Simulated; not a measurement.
# What other settings do to the phonons of BeBrF (built on the sites of a database entry of BaBrF)

Wanted: the effect of changed and faulty phonon settings on BeBrF (built on the sites of a database entry of BaBrF).

Calculated with an electronic-structure code; DFT PBEsol, scalar-relativistic, plane waves, PAW.

The structure was built from a prototype and need not be the compound's stable phase.

### Step 1. The structure

It takes space group P4/nmm (No. 129, tetragonal). Conventional cell: a = 3.244 Å, b = 3.244 Å, c = 8.278 Å, α = 90.00°, β = 90.00°, γ = 90.00°. Nearest to Be lie 4 F at 1.91 Å and 4 Br at 2.70 Å. Nearest to Br lie 4 Be at 2.70 Å. F has 4 Be at 1.91 Å nearest. Farther neighbours and most contacts between anions are not listed.

Coordinates:

```cif
data_structure
_symmetry_space_group_name_H-M 'P4/nmm:1'
_symmetry_Int_Tables_number 129
_cell_length_a 3.2443
_cell_length_b 3.2443
_cell_length_c 8.2785
_cell_angle_alpha 90.000
_cell_angle_beta 90.000
_cell_angle_gamma 90.000
_cell_volume 87.14
loop_
_atom_site_label
_atom_site_type_symbol
_atom_site_symmetry_multiplicity
_atom_site_Wyckoff_symbol
_atom_site_fract_x
_atom_site_fract_y
_atom_site_fract_z
_atom_site_occupancy
Be1 Be 2 c 0.50000 0.00000 0.12264 1
Br1 Br 2 c 0.50000 0.00000 0.70509 1
F1 F 2 a 0.00000 0.00000 0.00000 1
```

### Step 2. Linear response at the zone centre

The cell comes from relaxations at this level that are not shown. The zone centre comes first: it holds the modes that light can see, as far as symmetry allows. The response to a homogeneous field gives the Born charges and the dielectric tensor.

Contents of input.yaml:

```yaml
crystal:
  lattice:
    - [3.2443410384, 0.0, 0.0]
    - [0.0, 3.2443410384, 0.0]
    - [0.0, 0.0, 8.2784535916]
  atoms:
    - { symbol: Be, position: [0.5, 0.0, 0.1226424927] }
    - { symbol: Be, position: [0.0, 0.5, 0.8773575073] }
    - { symbol: Br, position: [0.5, 0.0, 0.7050946705] }
    - { symbol: Br, position: [0.0, 0.5, 0.2949053295] }
    - { symbol: F, position: [0.0, 0.0, 0.0] }
    - { symbol: F, position: [0.5, 0.5, 0.0] }
kpoints:
  mp_grid: { grid: [8, 8, 4] }
hamiltonian:
  xc: pbesol
scf:
  occupations: { method: fixed }
output:
  eigenvalues: true
phonons:
  method: dfpt
  dielectric: true
  rigid_motions: translations
```

On the command line:

```bash
dft run input.yaml --threads 8 --pin off --max-ram 14336MiB --backend cpu --events-out ev --progress --plain --runs-dir out
```

Numbers of over 12 decimals in the logs are rounded to 6 here.

What it wrote:

```text
Engine: dft, x86_64-unknown-linux-gnu
Pseudopotentials: kind: paw
Pseudopotential: Be, paw, valence charge 2, recommended cutoff 420 eV (normal), Be.paw
Pseudopotential: Br, paw, valence charge 7, recommended cutoff 420 eV (normal), Br.paw
Pseudopotential: F, paw, valence charge 7, recommended cutoff 420 eV (normal), F.paw
Functional definition: PBEsol
  exchange = pbesol_x
  correlation = pbesol_c
Crystal: 6 atoms, lattice volume = 87.137 Å³
Basis set: ecut = 420 eV, 1707 PW (Γ), exchange–correlation on 48×48×120 points (8 copies of the dense FFT grid, shifted against one another)
Bands: 22, of which v1, the nominal top of the filled ones, is band 16 counted from 1 (15 counted from 0)
Symmetry: 16 space group operations
k-points: 90 of 256 (irreducible under 2 space group operations, time reversal used)
Non-local potential: Be, projectors of the file, l = 0: 2, l = 1: 2, l = 2: 1
Non-local potential: Br, projectors of the file, l = 0: 2, l = 1: 2, l = 2: 2
Non-local potential: F, projectors of the file, l = 0: 2, l = 1: 2, l = 2: 1
PAW form: soft (Blöchl's): semilocal exchange-correlation on the pseudo side does not see the compensation charge
PAW frozen core: Be, regenerated for the run's functional, and the local potential with it (the file was generated under x = pbe(κ = 0.804, μ = 0.219515), c = pbe(β = 0.066725))
PAW frozen core: Br, regenerated for the run's functional, and the local potential with it (the file was generated under x = pbe(κ = 0.804, μ = 0.219515), c = pbe(β = 0.066725))
PAW frozen core: F, regenerated for the run's functional, and the local potential with it (the file was generated under x = pbe(κ = 0.804, μ = 0.219515), c = pbe(β = 0.066725))
PAW one-centre angular grid: Be, 110 points (default); XC on 64 Gauss nodes
PAW one-centre angular grid: Br, 110 points (default); XC on 64 Gauss nodes
PAW one-centre angular grid: F, 110 points (default); XC on 64 Gauss nodes
Initial density: superposition of atomic densities (neutral atoms: chi_scale 0, normalization atom), corrected by the library's trained network
Initial wavefunctions: pseudopotential atomic-orbital guess
Functional: x = pbesol(κ = 0.804, μ = 0.123457), c = pbesol(β = 0.046)
SCF iter   1: F=—  HF=-7257.197430 eV  |F-HF|=—  |Δ(HF+E_count)|=         —  Δρ=1.18e-2  dr2=1.18e-1  ethr=1.77e-3  ⟨swp⟩=5.8  Hψ=9649  notcnv=0  defer=360
preconditioner: auto → Resta (q_TF=auto, 2.309 Å⁻¹)  ε∞=4.1  [insulator: Δε(μ)=1.108 eV  Ē_g=11.880 eV  n_scr=18 (ndim 8)  ℏωp=21.0 eV  f_vac=0.018  ε∞_Penn≈4.1]
SCF iter   2: F=—  HF=-7257.168231 eV  |F-HF|=—  |Δ(HF+E_count)|=   2.92e-2  Δρ=3.34e-3  dr2=6.32e-3  ethr=3.67e-4  ⟨swp⟩=2.1  Hψ=4027  notcnv=0  defer=358
SCF iter   3: F=—  HF=-7257.167141 eV  |F-HF|=—  |Δ(HF+E_count)|=   1.09e-3  Δρ=1.44e-3  dr2=2.75e-3  ethr=1.97e-5  ⟨swp⟩=2.1  Hψ=3075  notcnv=0  defer=360
SCF iter   4: F=—  HF=-7257.166545 eV  |F-HF|=—  |Δ(HF+E_count)|=   5.96e-4  Δρ=6.73e-4  dr2=4.87e-4  ethr=8.58e-6  ⟨swp⟩=2.6  Hψ=3054  notcnv=0  defer=360
SCF iter   5: F=—  HF=-7257.166412 eV  |F-HF|=—  |Δ(HF+E_count)|=   1.33e-4  Δρ=1.44e-4  dr2=2.44e-5  ethr=1.52e-6  ⟨swp⟩=2.7  Hψ=3267  notcnv=0  defer=360
SCF iter   6: F=—  HF=-7257.166406 eV  |F-HF|=—  |Δ(HF+E_count)|=   5.55e-6  Δρ=1.49e-5  dr2=4.43e-7  ethr=7.61e-8  ⟨swp⟩=2.2  Hψ=3185  notcnv=0  defer=240
SCF iter   7: F=—  HF=-7257.166407 eV  |F-HF|=—  |Δ(HF+E_count)|=   7.13e-7  Δρ=3.95e-6  dr2=1.62e-8  ethr=1.38e-9  ⟨swp⟩=2.3  Hψ=3291  notcnv=0  defer=179
SCF iter   8: F=—  HF=-7257.166407 eV  |F-HF|=—  |Δ(HF+E_count)|=   1.01e-8  Δρ=9.22e-7  dr2=4.90e-10  ethr=5.07e-11  ⟨swp⟩=2.5  Hψ=3468  notcnv=0  defer=179
SCF iter   9: F=-7257.166407 eV  HF=-7257.166407 eV  |F-HF|=1.82e-11  |Δ(HF+E_count)|=  3.93e-10  Δρ=1.05e-7  dr2=1.54e-11  ethr=1.00e-12  ⟨swp⟩=15.1  Hψ=15042  notcnv=0
SCF 1 converged in 9 iterations: F = -7257.166407 eV  dr2 = 1.54e-11
  greatest PAW one-centre occupation: 0.931 electrons in one spin orbital (limit 2), on the F atom at site 5 (counted from 0), in its partial waves of l = 0
DFPT response loops at Γ: preconditioner auto → Resta (q_TF=auto, 2.309 Å⁻¹)  ε∞=7.5 (no band partly filled); β = 1.00, the filter's whole step (`scf.mixing.beta` (0.50) is not read by the response loops at its default; to damp them type it under 1.00, their step now; it binds the ground state too); Broyden in place of MSR1
── the response to a field inside a basis, on 12×12×6 k-points: an SCF that follows is theirs, and a resumed run solves both again ──
Bands: 17, of which v1, the nominal top of the filled ones, is band 16 counted from 1 (15 counted from 0)
k-points: 63 of 864
Initial density: handed on by an earlier stage of this run
Initial wavefunctions: pseudopotential atomic-orbital guess (no wavefunctions were taken with the density)
Eigensolver: Dense (63 Hₖ)
SCF iter   1: F=—  HF=-7257.165198 eV  |F-HF|=—  |Δ(HF+E_count)|=         —  Δρ=4.15e-4  dr2=3.04e-5  ethr=1.00e-1
preconditioner: auto → Resta (q_TF=auto, 2.309 Å⁻¹)  ε∞=5.4  [insulator: Δε(μ)=1.292 eV  Ē_g=9.980 eV  n_scr=18 (ndim 8)  ℏωp=21.0 eV  f_vac=0.019  ε∞_Penn≈5.4]
SCF iter   2: F=—  HF=-7257.165191 eV  |F-HF|=—  |Δ(HF+E_count)|=   6.61e-6  Δρ=1.53e-4  dr2=6.68e-6  ethr=9.51e-8
SCF iter   3: F=—  HF=-7257.165191 eV  |F-HF|=—  |Δ(HF+E_count)|=   8.02e-8  Δρ=7.37e-5  dr2=1.20e-6  ethr=2.09e-8
SCF iter   4: F=-7257.165191 eV  HF=-7257.165191 eV  |F-HF|=1.72e-9  |Δ(HF+E_count)|=   1.97e-9  Δρ=3.14e-6  dr2=1.41e-8  ethr=3.75e-9
SCF 1 converged in 4 iterations: F = -7257.165191 eV  dr2 = 1.41e-8
DFPT response loops at Γ: preconditioner auto → Resta (q_TF=auto, 2.309 Å⁻¹)  ε∞=6.8 (no band partly filled); β = 1.00, the filter's whole step (`scf.mixing.beta` (0.50) is not read by the response loops at its default; to damp them type it under 1.00, their step now; it binds the ground state too); Broyden in place of MSR1
WARN: field response: ε∞ stands inside a basis, on 12×12×6 points; the force constants stand on the 8×8×4 k-mesh, whose period is 12.20 times the interband length at k = (0.0000, 0.0000, 0.0000), direct gap 3.214 eV, under 14: take them and everything formed from them as unconverged, and compare with a denser kpoints.mp_grid
SCF converged after 9 iterations
Free energy (F): -7257.166407 eV
Harris-Foulkes:  -7257.166407 eV  (|F-HF|=1.82e-11)
Internal energy: -7257.166407 eV  (E = F + TS)
E sigma→0 (E₀):  -7257.166407 eV
Fermi energy:    5.600890 eV
--- Per-component energies (eV) ---
  E_band       = -102.141079
  E_kinetic    = 717.041653
  E_local      = -2581.297163  (includes V_loc(G=0)·N_el)
  E_nonlocal   = 296.008476
  E_hartree    = 1037.035191
  E_xc         = -718.078899
  E_vxc        = -450.654115  (∫ρ·V_xc dr)
  E_paw        = -4906.991653  (= ΣΔE_a)
  E_vpaw       = -157.314345  (= ΣTr[D̂ρ^β])
  E_aug_tail   = 0.004117  (compensation charges beyond the density's cutoff)
  E_ewald      = -1101.176619
  E_core_change = 0.288489  (= ΣΔE_core)
  E_smearing   = -0.000000  (= −TS)
  E_closure    = -0.000000  (closes the sum)
  Σ components = -7257.166407   (vs F -7257.166407, Δ=0.00e0)
--- Band table (eV; the first three rows and the last of 90) ---
  k-point 0: bands = [... 12 lower, 4.7624, 4.7624, 4.8694, 4.8694, 8.0834, 8.8800, 10.2066, 11.7823, ... 2 higher]
  k-point 1: bands = [... 12 lower, 4.6970, 4.6970, 4.9398, 4.9398, 8.3039, 8.8362, 10.2702, 11.6715, ... 2 higher]
  k-point 2: bands = [... 12 lower, 4.6577, 4.6577, 4.9842, 4.9842, 8.6051, 8.7040, 10.3633, 11.5182, ... 2 higher]
  k-point 89: bands = [... 12 lower, 2.0758, 2.0758, 4.0687, 4.0687, 6.6605, 6.6605, 11.0599, 11.0599, ... 2 higher]
--- Phonons (Γ-DFPT): 6 representative perturbations + reference, on 90 of 256 k-points (Σ response iterations 21) ---
  k mesh reduced under 2 symmetry operations, with k and −k counted as one. Each operation leaves every solved perturbation unchanged. A smaller set is not considered because the run solves the response to a homogeneous field
  ASR residual: 5.065e-5 → 0.000e0 eV/Å²; symmetrization residual: 8.205e-7 eV/Å²
  ASR residual per site (eV/Å²): 5.06e-5 5.06e-5 2.40e-5 2.40e-5 1.62e-5 1.62e-5
  Γ frequencies (cm⁻¹): -347.66 -347.66 -326.99 -326.99 -57.67 -57.67 -55.18 -55.18 0.00 0.00 0.00 146.06 188.61 284.54 460.62 497.19 497.19 541.66
  ε∞ (high-frequency dielectric tensor):
        4.792919     0.000000     0.000000
        0.000000     4.792919     0.000000
        0.000000     0.000000     3.381236
  softest optical mode at Γ: -347.66 cm⁻¹; the repairs (sum rule, projections) moved no ω² at Γ by more than (1.40 cm⁻¹)²
  Born effective charges Z* (e; rows j = field, columns β = displacement):
    site 0:
         2.95187    0.00000    0.00000
         0.00000    2.95187    0.00000
        -0.00000    0.00000    2.06412
    site 1:
         2.95187    0.00000    0.00000
         0.00000    2.95187    0.00000
        -0.00000    0.00000    2.06412
    site 2:
        -1.68541   -0.00000   -0.00000
        -0.00000   -1.68541   -0.00000
         0.00000   -0.00000   -0.50918
    site 3:
        -1.68541   -0.00000   -0.00000
        -0.00000   -1.68541   -0.00000
         0.00000   -0.00000   -0.50918
    site 4:
        -1.26646   -0.00000    0.00000
         0.00000   -1.26646   -0.00000
        -0.00000    0.00000   -1.55494
    site 5:
        -1.26646   -0.00000    0.00000
         0.00000   -1.26646   -0.00000
        -0.00000    0.00000   -1.55494
  Z* charge neutrality: 5.054e-3 e pre-enforcement
  solved inside a basis spanned on kpoints, on 12×12×6 k-points, its susceptibility summed on 14×14×6: ε∞ is read to err by 2.0e-2, Z* by 2.1e-2 e (field_mesh: kpoints solves on kpoints); Z* is corrected for what the basis lacks
  optical modes at Γ without the LO–TO term, one row a degenerate level:
      ω (cm⁻¹)  modes    IR ((D/Å)²/amu)
       -347.66      2           100.2765
       -326.99      2             0.0000
        -57.67      2             0.0205
        -55.18      2             0.0000
        146.06      1             0.0000
        188.61      1             0.0000
        284.54      1             2.2309
        460.62      1            25.6049
        497.19      2             0.0000
        541.66      1             0.0000
  optical modes at Γ + LO–TO along q̂ = [1.0000, 0.0000, 0.0000]:
      ω (cm⁻¹)  modes    IR ((D/Å)²/amu)
       -347.66      1            50.1382
       -326.99      2             0.0000
        -58.05      1             0.0074
        -57.67      1             0.0102
        -55.18      2             0.0000
        146.06      1             0.0000
        188.61      1             0.0000
        284.54      1             2.2309
        367.81      1            50.1411
[...]
optical modes at Γ + LO–TO along q̂ = [0.0000, 1.0000, 0.0000]:
      ω (cm⁻¹)  modes    IR ((D/Å)²/amu)
[...]
497.19      2             0.0000
        541.66      1             0.0000
  optical modes at Γ + LO–TO along q̂ = [0.0000, 0.0000, 1.0000]:
      ω (cm⁻¹)  modes    IR ((D/Å)²/amu)
       -347.66      2           100.2765
       -326.99      2             0.0000
        -57.67      2             0.0205
        -55.18      2             0.0000
        146.06      1             0.0000
        188.61      1             0.0000
        295.73      1             0.3500
        497.19      2             0.0000
        541.66      1             0.0000
        638.11      1            27.4858
```

It took 19 s on 8 threads of AMD EPYC 9R14 (Zen 4), shared host; peak memory 1.1 GiB.

This step gave:

| Property | Result |
| --- | --- |
| gap on the k-mesh | 1.060 eV |
| volume per atom | 14.52 Å³ |
| sum-rule residual before enforcement | 5.06e-5 eV/Å² |
| miss of the charge sum rule | 0.005054 e |
| estimated error of the dielectric tensor | 0.02038 |
| estimated error of the Born charges | 0.02059 e |
| point group | 4/mmm |
| highest optical mode at the zone centre (no LO-TO term) | 541.7 cm⁻¹ |
| lowest optical zone-centre mode | -347.7 cm⁻¹ |
| mean high-frequency dielectric constant | 4.322 |
| largest Born charge (third of the trace) | 2.656 e |
| top of the zone-centre spectrum with the field | 638.1 cm⁻¹ |

Without the LO-TO term. Patterns of degenerate modes are one choice out of their space. The modes at Γ (shares of kinetic energy by element, %) (negative means imaginary):

```
mode  frequency (cm⁻¹)  symmetry  Be %  Br %  F %
   1            -347.7        Eu    89     4    7
   2            -347.7        Eu    89     4    7
   3            -327.0        Eg    95     3    2
   4            -327.0        Eg    95     3    2
   5             -57.7        Eu     2    22   75
   6             -57.7        Eu     2    22   75
   7             -55.2        Eg     2    97    1
   8             -55.2        Eg     2    97    1
   9               0.0  acoustic     8    74   18
  10               0.0  acoustic     8    74   18
  11               0.0  acoustic     8    74   18
  12             146.1       A1g     1    99    0
  13             188.6       B1g     0     0  100
  14             284.5       A2u    36    25   39
  15             460.6       A2u    56     1   44
  16             497.2        Eg     2     0   97
  17             497.2        Eg     2     0   97
  18             541.7       A1g    99     1    0
```

Displacements in mode 2 (-347.7 cm⁻¹), the largest set to 1:
```
Be1  0.00  1.00  0.00
Be2  0.00  1.00  0.00
Br3  0.00 -0.07  0.00
Br4  0.00 -0.07  0.00
F5   0.00 -0.19  0.00
F6   0.00 -0.19  0.00
```

Displacements in mode 15 (460.6 cm⁻¹), the largest set to 1:
```
Be1  0.00  0.00  1.00
Be2  0.00  0.00  1.00
Br3  0.00  0.00  0.03
Br4  0.00  0.00  0.03
F5   0.00  0.00 -0.61
F6   0.00  0.00 -0.61
```

Before it was imposed, the acoustic sum rule was missed by 5.1e-5 eV/Å² and the charge sum rule by 0.0051 e. Small misses are needed for a sound result but don't prove that mesh and cutoff are converged. The lowest optical mode is imaginary, 347.7i cm⁻¹, so the energy falls along it.

The log warns of the k mesh: “the force constants stand on the 8×8×4 k-mesh, whose period is 12.20 times the interband length at k = (0.0000, 0.0000, 0.0000), direct gap 3.214 eV, under 14: take them and everything formed from them as unconverged”.

(Part 1 of 2 ends here.)

[Logs are printed without paths, hosts, clocks, repeated set-up lines and the standing remarks that a program may print on its own settings, such as how far it seeks lower states.]

[Hosts, paths, dates, database ids (printed as entryN), source tags and the programs' standing remarks are cut or masked in the printed files.]
